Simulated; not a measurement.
# H-SiSi-Cl chair monolayer in a perpendicular field

Aim: how the H-SiSi-Cl chair monolayer screens a field along its normal, and what the field does to its bands. A positive field points along +c.

Program: an electronic-structure code. Level of theory: plane-wave DFT, PBE-D3(BJ), built-in PAW. Results are calculated unless marked as measured.

### Step 1. The structure

The cell holds 4 atoms: 1 Cl, 2 Si and 1 H. Its edges and angles: a = 3.663 Å, b = 3.663 Å, c = 39.590 Å, α = 90.0°, β = 90.0°, γ = 120.0°. Vacuum lies along c.

Coordinates:

```cif
data_structure
_symmetry_space_group_name_H-M 'P 1'
_symmetry_Int_Tables_number 1
_cell_length_a 3.6630
_cell_length_b 3.6630
_cell_length_c 39.5900
_cell_angle_alpha 90.000
_cell_angle_beta 90.000
_cell_angle_gamma 120.000
_cell_volume 460.03
loop_
_atom_site_label
_atom_site_type_symbol
_atom_site_fract_x
_atom_site_fract_y
_atom_site_fract_z
_atom_site_occupancy
Cl1 Cl 0.66667 0.33333 0.44582 1
Si2 Si 0.66667 0.33333 0.49962 1
Si3 Si 0.33333 0.66667 0.51831 1
H4 H 0.33333 0.66667 0.55418 1
```

### Step 2. Relaxing the slab

The starting cell is a guess, so the in-plane lattice and the atoms are relaxed first, with the slab cut off from its images along the normal.

input.yaml

```yaml
crystal:
  lattice:
    - [3.663, 0.0, 0.0]
    - [-1.8315, 3.1722510541, 0.0]
    - [0.0, 0.0, 39.5899999981]
  atoms:
    - { symbol: Cl, position: [0.6666666667, 0.3333333333, 0.4458196514] }
    - { symbol: Si, position: [0.6666666667, 0.3333333333, 0.4996211164] }
    - { symbol: Si, position: [0.3333333333, 0.6666666667, 0.5183127052] }
    - { symbol: H, position: [0.3333333333, 0.6666666667, 0.5541803486] }
  periodic: [true, true, false]
kpoints:
  mp_grid: { grid: [12, 12, 1] }
hamiltonian:
  xc: pbe
  dispersion: d3bj
scf:
  occupations: { method: fermi_dirac, width: 0.05 }
  convergence: { dr2_threshold: 1.0e-09 }
relax:
  f_tol: 0.004
  max_steps: 90
  cell: {}
output:
  write_potential: true
  write_density: true
  volumetric_format: npy
```

On the command line:

```
dft run input.yaml --threads 2 --pin off --max-ram 3072MiB --backend cpu --events-out ev --progress --plain --runs-dir out
```

Numbers of over 12 decimals in the logs are rounded to 6 here.

Log:

```text
Warning: relax.cell: scf.convergence.dr2_threshold = 1e-9 eV is looser than the 1.95882452847e-10 eV advised for a relaxation that steers and ends on the stress (1e-10 eV for each atom of the cell: 4, times the square of relax.cell.stress_2d_tol = 0.05 N/m over 14.3 Å (the atoms' height at the walk's start and 5 Å past either face), 3.499e-2 GPa, over a crystal's default 0.05). What an SCF threshold leaves in a stress goes as its square root, and in the free energy as the threshold itself, and one threshold admits the most on a small cell: [figures from the program's tests cut] Set scf.convergence.dr2_threshold to 1.95882452847e-10 eV or tighter. [rest of the remark cut]
Engine: dft, aarch64-unknown-linux-gnu
Pseudopotentials: kind: paw
Pseudopotential: Cl, paw, valence charge 7, recommended cutoff 420 eV (normal), Cl.paw
Pseudopotential: Si, paw, valence charge 4, recommended cutoff 420 eV (normal), Si.paw
Pseudopotential: H, paw, valence charge 1, recommended cutoff 420 eV (normal), H.paw
Functional definition: PBE
  parameter kappa = 0.804
  parameter beta = 0.066725
  exchange = pbe_x(kappa = kappa, mu = beta*pi^2/3)
  correlation = pbe_c(beta = beta)
Crystal: 4 atoms, lattice volume = 460.034 Å³
Basis set: ecut = 420 eV, 8929 PW (Γ), exchange–correlation on 50×50×540 points (8 copies of the dense FFT grid, shifted against one another)
Bands: 12, of which v1, the nominal top of the filled ones, is band 8 counted from 1 (7 counted from 0)
Symmetry: 6 space group operations
Space group: P3m1 (ITA 156), of the structure as read, at distance tolerance 7.7e-5 Å
k-points: 19 of 144 (time reversal used)
Non-local potential: Cl, projectors of the file, l = 0: 2, l = 1: 2, l = 2: 2
Non-local potential: Si, projectors of the file, l = 0: 2, l = 1: 2, l = 2: 2
Non-local potential: H, projectors of the file, l = 0: 2, l = 1: 1
PAW form: soft (Blöchl's): semilocal exchange-correlation on the pseudo side does not see the compensation charge
PAW one-centre angular grid: Cl, 110 points (default); XC on 64 Gauss nodes
PAW one-centre angular grid: Si, 110 points (default); XC on 64 Gauss nodes
PAW one-centre angular grid: H, 110 points (default); XC on 64 Gauss nodes
Initial density: superposition of atomic densities (neutral atoms: chi_scale 0, normalization atom), corrected by the library's trained network
Initial wavefunctions: pseudopotential atomic-orbital guess
Functional: x = pbe(κ = 0.804, μ = 0.219515), c = pbe(β = 0.066725)
SCF iter   1: F=—  HF=-2368.455972 eV  |F-HF|=—  |Δ(HF+E_count)|=         —  Δρ=1.40e-3  dr2=7.21e-2  ethr=1.77e-3  ⟨swp⟩=12.7  Hψ=2677  notcnv=0
preconditioner: auto → Resta (q_TF=auto, 1.559 Å⁻¹)  ε∞=1.5  [insulator: Δε(μ)=1.788 eV  Ē_g=9.666 eV  σ=0.050 eV  W_gap=1.00  n_scr=18 (ndim 8)  ℏωp=6.9 eV  f_vac=0.805  D(μ)=0.00/eV (n_scr^D=0)  ε∞_Penn≈1.5  vacuum switching on, ρ_ref=6.8e-3 e/Å³]
SCF iter   2: F=—  HF=-2368.454996 eV  |F-HF|=—  |Δ(HF+E_count)|=   9.76e-4  Δρ=1.45e-3  dr2=6.81e-2  ethr=4.51e-4  ⟨swp⟩=4.4  Hψ=630  notcnv=0
SCF iter   3: F=—  HF=-2368.443907 eV  |F-HF|=—  |Δ(HF+E_count)|=   1.11e-2  Δρ=3.44e-4  dr2=5.91e-4  ethr=4.26e-4  ⟨swp⟩=3.3  Hψ=400  notcnv=0
SCF iter   4: F=—  HF=-2368.444326 eV  |F-HF|=—  |Δ(HF+E_count)|=   4.19e-4  Δρ=1.07e-4  dr2=5.20e-5  ethr=3.69e-6  ⟨swp⟩=3.4  Hψ=613  notcnv=0
SCF iter   5: F=—  HF=-2368.444415 eV  |F-HF|=—  |Δ(HF+E_count)|=   8.85e-5  Δρ=3.87e-5  dr2=5.43e-6  ethr=3.25e-7  ⟨swp⟩=2.6  Hψ=442  notcnv=0
SCF iter   6: F=—  HF=-2368.444426 eV  |F-HF|=—  |Δ(HF+E_count)|=   1.07e-5  Δρ=6.68e-6  dr2=2.82e-7  ethr=3.40e-8  ⟨swp⟩=3.1  Hψ=505  notcnv=0
SCF iter   7: F=—  HF=-2368.444436 eV  |F-HF|=—  |Δ(HF+E_count)|=   1.04e-5  Δρ=1.73e-6  dr2=1.83e-8  ethr=1.76e-9  ⟨swp⟩=2.8  Hψ=436  notcnv=0
SCF iter   8: F=—  HF=-2368.444436 eV  |F-HF|=—  |Δ(HF+E_count)|=   3.75e-8  Δρ=6.33e-7  dr2=2.23e-9  ethr=1.14e-10  ⟨swp⟩=2.9  Hψ=476  notcnv=0
SCF iter   9: F=-2368.444436 eV  HF=-2368.444436 eV  |F-HF|=6.28e-11  |Δ(HF+E_count)|=   6.71e-9  Δρ=1.12e-7  dr2=7.02e-11  ethr=6.25e-12  ⟨swp⟩=10.7  Hψ=1661  notcnv=0
SCF 1 converged in 9 iterations: F = -2368.444436 eV  dr2 = 7.02e-11
  greatest PAW one-centre occupation: 0.910 electrons in one spin orbital (limit 2), on the Cl atom at site 0 (counted from 0), in its partial waves of l = 0
relax step   1: F+E_penalty+E_count = -2368.44443599 eV  Δ(F+E_penalty+E_count) = +0.000e0 eV  max|allowed force component| = 1.829e0 eV/Å  Δτ_max = 0.0000 Å  P = +6.343 N/m  Ω = 460.034 Å³  fix = [c, alpha, beta]  reactions: c +0.000 N/m  (9 SCF iters, accepted)
Crystal: 4 atoms, lattice volume = 487.740 Å³
Basis set: ecut = 420 eV, 9565 PW (Γ), exchange–correlation on 50×50×540 points (8 copies of the dense FFT grid, shifted against one another)
Initial density: handed on by an earlier stage of this run
Initial wavefunctions: those handed on with the density
iter 1 solved again at ethr=2.03e-4 eV; its pass at ethr=3.10e-3 eV (dr2=3.25e-2 eV) is discarded
SCF iter   1: F=—  HF=-2368.730305 eV  |F-HF|=—  |Δ(HF+E_count)|=         —  Δρ=2.31e-3  dr2=3.26e-2  ethr=2.03e-4  ⟨swp⟩=2.1  Hψ=2397  notcnv=0
preconditioner: auto → Resta (q_TF=auto, 1.544 Å⁻¹)  ε∞=1.6  [insulator: Δε(μ)=1.834 eV  Ē_g=8.392 eV  σ=0.050 eV  W_gap=1.00  n_scr=18 (ndim 8)  ℏωp=6.3 eV  f_vac=0.811  D(μ)=0.00/eV (n_scr^D=0)  ε∞_Penn≈1.6  vacuum switching on, ρ_ref=5.1e-3 e/Å³]
SCF iter   2: F=—  HF=-2368.720867 eV  |F-HF|=—  |Δ(HF+E_count)|=   9.44e-3  Δρ=9.48e-4  dr2=4.86e-3  ethr=2.03e-4  ⟨swp⟩=3.4  Hψ=452  notcnv=0
SCF iter   3: F=—  HF=-2368.719784 eV  |F-HF|=—  |Δ(HF+E_count)|=   1.08e-3  Δρ=2.55e-4  dr2=5.46e-4  ethr=3.04e-5  ⟨swp⟩=2.9  Hψ=486  notcnv=0
SCF iter   4: F=—  HF=-2368.719720 eV  |F-HF|=—  |Δ(HF+E_count)|=   6.41e-5  Δρ=8.58e-5  dr2=7.32e-5  ethr=3.41e-6  ⟨swp⟩=2.5  Hψ=386  notcnv=0
SCF iter   5: F=—  HF=-2368.719622 eV  |F-HF|=—  |Δ(HF+E_count)|=   9.78e-5  Δρ=3.69e-5  dr2=2.67e-5  ethr=4.57e-7  ⟨swp⟩=2.6  Hψ=425  notcnv=0
SCF iter   6: F=—  HF=-2368.719620 eV  |F-HF|=—  |Δ(HF+E_count)|=   1.92e-6  Δρ=1.69e-5  dr2=1.55e-6  ethr=1.67e-7  ⟨swp⟩=2.0  Hψ=297  notcnv=0
SCF iter   7: F=—  HF=-2368.719629 eV  |F-HF|=—  |Δ(HF+E_count)|=   9.56e-6  Δρ=5.13e-6  dr2=1.47e-7  ethr=9.67e-9  ⟨swp⟩=2.4  Hψ=394  notcnv=0
SCF iter   8: F=—  HF=-2368.719630 eV  |F-HF|=—  |Δ(HF+E_count)|=   1.76e-7  Δρ=9.61e-7  dr2=4.08e-9  ethr=9.18e-10  ⟨swp⟩=2.6  Hψ=438  notcnv=0
SCF iter   9: F=-2368.719630 eV  HF=-2368.719630 eV  |F-HF|=1.47e-10  |Δ(HF+E_count)|=   9.85e-9  Δρ=1.64e-7  dr2=1.90e-10  ethr=6.25e-12  ⟨swp⟩=11.5  Hψ=1781  notcnv=0
[...]
SCF iter   4: F=—  HF=-2368.778707 eV  |F-HF|=—  |Δ(HF+E_count)|=   3.22e-4  Δρ=6.84e-5  dr2=4.90e-5  ethr=1.33e-5  ⟨swp⟩=2.0  Hψ=306  notcnv=0
SCF iter   5: F=—  HF=-2368.778597 eV  |F-HF|=—  |Δ(HF+E_count)|=   1.10e-4  Δρ=3.46e-5  dr2=7.97e-6  ethr=3.07e-7  ⟨swp⟩=3.1  Hψ=441  notcnv=0
SCF iter   6: F=—  HF=-2368.778600 eV  |F-HF|=—  |Δ(HF+E_count)|=   3.17e-6  Δρ=1.34e-5  dr2=6.41e-7  ethr=4.98e-8  ⟨swp⟩=2.7  Hψ=411  notcnv=0
SCF iter   7: F=—  HF=-2368.778607 eV  |F-HF|=—  |Δ(HF+E_count)|=   7.00e-6  Δρ=1.97e-6  dr2=4.11e-8  ethr=4.01e-9  ⟨swp⟩=2.4  Hψ=394  notcnv=0
SCF iter   8: F=—  HF=-2368.778607 eV  |F-HF|=—  |Δ(HF+E_count)|=   1.73e-8  Δρ=4.83e-7  dr2=1.17e-9  ethr=2.57e-10  ⟨swp⟩=2.9  Hψ=477  notcnv=0
SCF iter   9: F=-2368.778607 eV  HF=-2368.778607 eV  |F-HF|=5.91e-12  |Δ(HF+E_count)|=   1.73e-9  Δρ=1.33e-7  dr2=1.47e-10  ethr=6.25e-12  ⟨swp⟩=10.8  Hψ=1703  notcnv=0
SCF 3 converged in 9 iterations: F = -2368.778607 eV  dr2 = 1.47e-10
relax step   3: F+E_penalty+E_count = -2368.77860670 eV  Δ(F+E_penalty+E_count) = -5.898e-2 eV  max|allowed force component| = 8.756e-2 eV/Å  Δτ_max = 0.0173 Å  P = +0.493 N/m  Ω = 508.900 Å³  energy of the carried Pulay correction = -2.017e-3 eV  fix = [c, alpha, beta]  reactions: c +0.000 N/m  (9 SCF iters, accepted)
[...]
relax step   4: F+E_penalty+E_count = -2368.78084503 eV  Δ(F+E_penalty+E_count) = -2.238e-3 eV  max|allowed force component| = 3.532e-2 eV/Å  Δτ_max = 0.0056 Å  P = +0.062 N/m  Ω = 514.692 Å³  energy of the carried Pulay correction = -2.243e-3 eV  fix = [c, alpha, beta]  reactions: c +0.000 N/m  (8 SCF iters, accepted)
[...]
relax step   5: F+E_penalty+E_count = -2368.78063077 eV  Δ(F+E_penalty+E_count) = +2.143e-4 eV  max|allowed force component| = 9.108e-2 eV/Å  Δτ_max = 0.0066 Å  P = -0.035 N/m  Ω = 514.732 Å³  energy of the carried Pulay correction = -2.245e-3 eV  fix = [c, alpha, beta]  (7 SCF iters, rejected (line search))
[...]
relax step   6: F+E_penalty+E_count = -2368.78092019 eV  Δ(F+E_penalty+E_count) = -7.516e-5 eV  max|allowed force component| = 2.220e-3 eV/Å  Δτ_max = 0.0022 Å  P = +0.002 N/m  Ω = 515.102 Å³  energy of the carried Pulay correction = -2.259e-3 eV  fix = [c, alpha, beta]  reactions: c +0.000 N/m  (7 SCF iters, accepted)
Basis set: ecut = 420 eV, 10165 PW (Γ), exchange–correlation on 54×54×540 points (8 copies of the dense FFT grid, shifted against one another)
Initial wavefunctions: pseudopotential atomic-orbital guess (no wavefunctions were taken with the density)
iter 1 solved again at ethr=1.37e-6 eV; its pass at ethr=3.10e-3 eV (dr2=2.19e-4 eV) is discarded
SCF iter   1: F=—  HF=-2368.783505 eV  |F-HF|=—  |Δ(HF+E_count)|=         —  Δρ=1.04e-4  dr2=4.43e-6  ethr=1.37e-6  ⟨swp⟩=4.4  Hψ=3459  notcnv=0
preconditioner: auto → Resta (q_TF=auto, 1.530 Å⁻¹)  ε∞=1.5  [insulator: Δε(μ)=1.872 eV  Ē_g=8.331 eV  σ=0.050 eV  W_gap=1.00  n_scr=18 (ndim 8)  ℏωp=6.1 eV  f_vac=0.809  D(μ)=0.00/eV (n_scr^D=0)  ε∞_Penn≈1.5  vacuum switching on, ρ_ref=5.0e-3 e/Å³]
SCF iter   2: F=—  HF=-2368.784358 eV  |F-HF|=—  |Δ(HF+E_count)|=   8.53e-4  Δρ=5.25e-5  dr2=1.30e-6  ethr=2.77e-8  ⟨swp⟩=2.8  Hψ=453  notcnv=0
SCF iter   3: F=—  HF=-2368.784796 eV  |F-HF|=—  |Δ(HF+E_count)|=   4.38e-4  Δρ=1.51e-5  dr2=1.44e-6  ethr=8.14e-9  ⟨swp⟩=2.5  Hψ=414  notcnv=0
SCF iter   4: F=—  HF=-2368.784843 eV  |F-HF|=—  |Δ(HF+E_count)|=   4.72e-5  Δρ=2.25e-6  dr2=4.03e-8  ethr=8.14e-9  ⟨swp⟩=2.4  Hψ=336  notcnv=0
SCF iter   5: F=—  HF=-2368.784844 eV  |F-HF|=—  |Δ(HF+E_count)|=   1.15e-6  Δρ=7.31e-7  dr2=1.49e-9  ethr=2.52e-10  ⟨swp⟩=3.0  Hψ=440  notcnv=0
SCF iter   6: F=-2368.784844 eV  HF=-2368.784844 eV  |F-HF|=3.50e-8  |Δ(HF+E_count)|=   5.84e-9  Δρ=2.69e-7  dr2=1.58e-10  ethr=6.25e-12  ⟨swp⟩=15.2  Hψ=2034  notcnv=0
SCF 7 converged in 6 iterations: F = -2368.784844 eV  dr2 = 1.58e-10
relax step   7: F+E_penalty+E_count = -2368.78484449 eV  Δ(F+E_penalty+E_count) = -3.924e-3 eV  max|allowed force component| = 6.115e-4 eV/Å  Δτ_max = 0.0000 Å  P = +0.045 N/m  Ω = 515.102 Å³  fix = [c, alpha, beta]  reactions: c +0.000 N/m  stress off target by 4.52e-2 N/m on what of the cell is left free  SCF on the basis re-selected at this cell (its energy is not comparable with the rows above)  (6 SCF iters)
basis re-selected at this cell: Δ(F+E_penalty+E_count) = -3.924e-3 eV, ΔP = +0.043 N/m vs the last step (what re-selecting the basis moved, of the pressure what is left beyond the Pulay correction that the steps carried, after the strain that the cell walked since its last selection, with what the two solves' SCF thresholds leave and, on support functions, any second-order correction that the steps lacked; it is no measure of the basis error at this ecutwfc). The dense FFT grid was sized anew with the basis: this SCF ran on 27×27×270 points, the steps before it on 25×25×270, so part of this shift can come from that change (see relax.cell in the input reference). [rest of the remark cut]
WARN: The output density's exchange-correlation potential varies sharply where the density is thin. Do not read a vacuum level from v_tot or v_xc, or from such a field of the output density. On a cell that repeats whose density bears no net charge and no dipole along the vacuum's axis use v_es (v_loc + v_h of the components); under efield.dipole_correction with no amplitude use v_es + v_field, which holds any externa [...]
SCF converged after 6 iterations
Free energy (F): -2368.784844 eV
Harris-Foulkes:  -2368.784844 eV  (|F-HF|=3.50e-8)
Internal energy: -2368.784844 eV  (E = F + TS)
E sigma→0 (E₀):  -2368.784844 eV
Fermi energy:    -4.522714 eV
--- Per-component energies (eV) ---
  E_band       = -176.380642
  E_kinetic    = 255.088025
  E_local      = -14918.139755  (includes V_loc(G=0)·N_el)
  E_nonlocal   = 81.759770
  E_hartree    = 7316.705816
  E_xc         = -225.777858
  E_vxc        = -226.059360  (∫ρ·V_xc dr)
  E_paw        = -1685.364351  (= ΣΔE_a)
  E_vpaw       = -2.440110  (= ΣTr[D̂ρ^β])
  E_aug_tail   = -0.001121  (compensation charges beyond the density's cutoff)
  E_ewald      = 6807.473285
  E_disp       = -0.528656  (pairwise vdW)
  E_smearing   = -0.000000  (= −TS)
  E_closure    = -0.000000  (closes the sum)
  Σ components = -2368.784844   (vs F -2368.784844, Δ=0.00e0)
--- Forces (eV/Å), atoms counted from 1 ---
  atom   1  Cl    -0.00000000    -0.00000000    -0.00061000
  atom   2  Si    -0.00000000     0.00000000     0.00051907
  atom   3  Si     0.00000000    -0.00000000    -0.00029248
  atom   4  H      0.00000000    -0.00000000     0.00038937
  max |Σ_I F_I| component: 5.96e-6 eV/Å
--- 2D stress c σ (N/m, compression-positive) ---
        0.045217       0.000000      -0.000000
        0.000000       0.045217       0.000000
       -0.000000       0.000000       0.000000
  P = ½ c Tr σ = 0.0452 N/m
--- Band table (eV; the first three rows and the last of 19) ---
  k-point 0: bands = [... 4 lower, -7.7921, -7.7921, -5.4404, -5.4404, -3.5685, -1.7294, -1.7254, -1.7254]
  k-point 1: bands = [... 4 lower, -7.9447, -7.8296, -5.9766, -5.5675, -3.2017, -1.8490 (-1.8490°), -1.4638, -1.4432]
  k-point 2: bands = [... 4 lower, -8.3660, -7.9315, -6.8149, -5.8493, -2.9604, -1.9493 (-1.9493°), -0.8542, -0.7215]
  k-point 18: bands = [... 4 lower, -9.3585, -9.3001, -7.7796, -7.6512, -1.9044, -1.0849, -0.2863, 1.1113]
  ° read free of the cell's end (the report's vacuum.weakly_bound_levels)
--- Relaxed structure (6 steps of the walk, 5 accepted, 1 SCFs on fresh bases) ---
  F+E_penalty+E_count = -2368.78484449 eV   max|allowed force component| = 6.115e-4 eV/Å   (the final SCF, on the basis selected at the relaxed cell)
  cell:  # Å, volume = 515.1022 Å³
    - [3.876044, 0.0, 0]
    - [-1.938022, 3.356752, 0]
    - [0, 0, 39.5899999981]
  atoms:
    - { symbol: Cl, position: [0.666667, 0.333333, 0.446508] }
    - { symbol: Si, position: [0.666667, 0.333333, 0.498819] }
    - { symbol: Si, position: [0.333333, 0.666667, 0.517308] }
    - { symbol: H, position: [0.333333, 0.666667, 0.555299] }
```

The job ended after 41 s (2 threads of Arm Neoverse V1, shared host; peak memory 0.62 GiB).

Relaxation path:

| step | energy less that of the first step (eV) | largest force component (eV/Å) | volume (Å³) |
| --- | --- | --- | --- |
| 1 | 0.0000 | 1.8286 | 460.03 |
| 2 | -0.2752 | 0.5651 | 487.74 |
| 3 | -0.3342 | 0.0876 | 508.90 |
| 4 | -0.3364 | 0.0353 | 514.69 |
| 5 | -0.3362 | 0.0911 | 514.73 |
| 6 | -0.3365 | 0.0022 | 515.10 |
| 7* | -0.3404 | 0.0006 | 515.10 |

Relaxation steps marked * repeat the geometry before them on a plane-wave basis chosen anew for their cell, so energy and pressure can jump there. Relaxation step 5 was tried and not accepted.

Forces are held to the 6 operations that the run works with; a distortion that breaks them can't arise in this run.

| cell as run | before | after | change |
| --- | --- | --- | --- |
| a (Å) | 3.663 | 3.876 | +5.8 % |
| b (Å) | 3.663 | 3.876 | +5.8 % |

The atoms that moved most (Å, along periodic axes as changes of fractional coordinates times the final cell, across vacuum about the mean position):

| atom | dx | dy | dz | length |
| --- | --- | --- | --- | --- |
| H4 | 0.000 | 0.000 | 0.044 | 0.044 |
| Si3 | 0.000 | 0.000 | -0.040 | 0.040 |
| Si2 | 0.000 | 0.000 | -0.032 | 0.032 |
| Cl1 | 0.000 | 0.000 | 0.027 | 0.027 |

Final coordinates:

```xyz
4
Lattice="3.8760 0.0000 0.0000 -1.9380 3.3568 0.0000 0.0000 0.0000 39.5900" Properties=species:S:1:pos:R:3
Cl    1.9380    1.1189   17.6772
Si    1.9380    1.1189   19.7482
Si    0.0000    2.2378   20.4802
H     0.0000    2.2378   21.9843
```

Numbers from this step:

| Property | Result |
| --- | --- |
| gap on the k-mesh | 1.872 eV |

The lattice constant a goes from 3.663 to 3.876 Å.

(Continued in part 2 of 2.)

[Logs are printed without paths, hosts, clocks, repeated set-up lines and the standing remarks that a program may print on its own settings, such as how far it seeks lower states.]

[Hosts, paths, dates, database ids (printed as entryN), source tags and the programs' standing remarks are cut or masked in the printed files.]

[Maps of the electrostatic potential energy from the program leave out the sawtooth potential of an applied field or a dipole correction, so their vacuum need not be flat; planar profiles and work functions include it.]
